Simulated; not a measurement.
# Depolarisation of K on Al(110): the Topping model put to the test

In Topping's model the dipole per adsorbate falls as μ = μ₀/(1 + 9αn^(3/2)), with n the density and α a polarisability, so 1/μ is a straight line in n^(3/2).

How it was computed: unnamed code, plane waves with PAW datasets (the program's set soft_2), PBE-D3(BJ); 5 layers at the tabulated experimental lattice constant with the lower two held, adsorbates relaxed from the longbridge site, dipole correction. μ is the change of the cell's dipole per adsorbate, positive end outwards.

```
     run  n^(3/2) (nm⁻³)  1/μ (1/D)
0.111 ML            0.94      0.263
 0.25 ML            3.16          ?
    1 ML           25.32      3.006
```

**Question.** What value belongs in the row marked “?”, and how far can the other rows tell?

Two rows fix a line: slope = (3.006 − 0.263) / (25.32 − 0.94) = 0.1125, intercept 0.1574. The intercept gives μ₀ = 1/0.1574 = 6.35 D, and slope over intercept 9α = 0.715 nm³, or α = 79 Å³, an effective value that holds the metal's image. At 3.16 it gives 0.1125 × 3.16 + 0.1574 = 0.513 1/D. Rounding of the rows alone allows about ±0.001 1/D there; two rows can't show whether the line holds.

The run itself gives 0.362 1/D: a miss of −0.151 1/D, or 41.7 % of the value. In dipoles that is 1.95 D predicted against 2.76 D found. A miss this large means that the model doesn't hold over this range, and μ₀ and α above are fit values without physical meaning.

**Limits.** Heights and bonding change with coverage, which the model leaves out; its factor is about 9 for square and hexagonal arrays and differs for rectangular ones and rows; and slabs this thin add errors of their own. Other coverages were run too and are left out of this fit, which takes cells with one adsorbate each. The test is put only to electropositive adsorbates whose dipole falls by a fifth or more between the two rows shown.

Measured cost of this study's runs, whether or not they are used above, all on 4 threads of Arm Neoverse V2, shared host:

| run | level | formula | atoms | k-mesh | cutoff | wall time |
| --- | --- | --- | --- | --- | --- | --- |
| relaxation of atoms | PBE-D3(BJ) | Al | 5 | 8×10×1 | 420 eV | 6 s |
| relaxation of atoms | PBE-D3(BJ) | KAl45 | 46 | 3×4×1 | 420 eV | 5.7 min |
| relaxation of atoms and DOS | PBE-D3(BJ) | KAl20 | 21 | 4×5×1 | 420 eV | 1.8 min |
| relaxation of atoms and DOS | PBE-D3(BJ) | KAl10 | 22 | 4×5×1 | 420 eV | 1.9 min |
| relaxation of atoms | PBE-D3(BJ) | KAl5 | 6 | 8×10×1 | 420 eV | 19 s |
| SCF | revPBE | KAl20 | 21 | 4×5×1 | 420 eV | 21 s |
| SCF | r2SCAN | KAl20 | 21 | 4×5×1 | 500 eV | 46 s |
| SCF | LDA | KAl20 | 21 | 4×5×1 | 420 eV | 21 s |
| SCF | PBE | KAl20 | 21 | 4×5×1 | 850 eV | 91 s |

[Logs are printed without paths, hosts, clocks, repeated set-up lines and the standing remarks that a program may print on its own settings, such as how far it seeks lower states.]
